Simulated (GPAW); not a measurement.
Computed results, one entry a study.

```cif
data_v2s2n
_symmetry_space_group_name_H-M 'P 1'
_symmetry_Int_Tables_number 1
_cell_length_a 3.0621
_cell_length_b 3.0621
_cell_length_c 23.2679
_cell_angle_alpha 90.000
_cell_angle_beta 90.000
_cell_angle_gamma 120.000
_cell_volume 188.94
loop_
_atom_site_label
_atom_site_type_symbol
_atom_site_fract_x
_atom_site_fract_y
_atom_site_fract_z
_atom_site_occupancy
S1 S 0.33334 0.66667 0.38680 1
V2 V 0.66667 0.33333 0.45471 1
N3 N 0.00000 0.00000 0.50000 1
V4 V 0.33334 0.66667 0.54528 1
S5 S 0.66667 0.33333 0.61320 1
_calc_subject 'V2NS2 MXene monolayer: simulated STM images'
_calc_method 'GPAW, PAW setups; slab in vacuum (and 1 further level or step)'
_calc_program 'GPAW 26.7.0'
_calc_settings_of_one_run 'mode pw, cutoff 500 eV, PBE, k mesh (12, 12), fermi-dirac smearing, smearing width 0.05 eV, nbands 160, dipole on, probe 6.8 Å, height 4 Å, vac 9 Å, STM (-2, -1, 1.5) V, collinear spin, starting moments 0 2 0 2 0 μB'
_calc_cost '3 runs, 52 min in all on 1 thread of Arm Neoverse V1, shared host (the runs of this entry)'
_calc_notes 'The images are of Tersoff-Hamann type: an s-wave tip, no tip-sample forces, heights closer than in a microscope. One magnetic start was tried; another order may lie lower. The layer’s cell and atoms come from the relaxation; spin-orbit coupling and temperature are left out.'
_calc_work_function_upper_and_lower_face '5.320 and 5.306 eV'
_calc_dipole_along_the_normal '-7.2e-4 e Å'
_calc_corrugation_at_minus_2_v '0.123 Å'
_calc_corrugation_at_minus_1_v '0.0979 Å'
_calc_corrugation_at_1p5_v '0.0366 Å as printed, 0.025 Å or less without short-wave noise'
```

[Logs are printed without paths, hosts, clocks, repeated set-up lines and the standing remarks that a program may print on its own settings, such as how far it seeks lower states.]

[Hosts, paths, dates, database ids (printed as entryN), source tags and the programs' standing remarks are cut or masked in the printed files.]
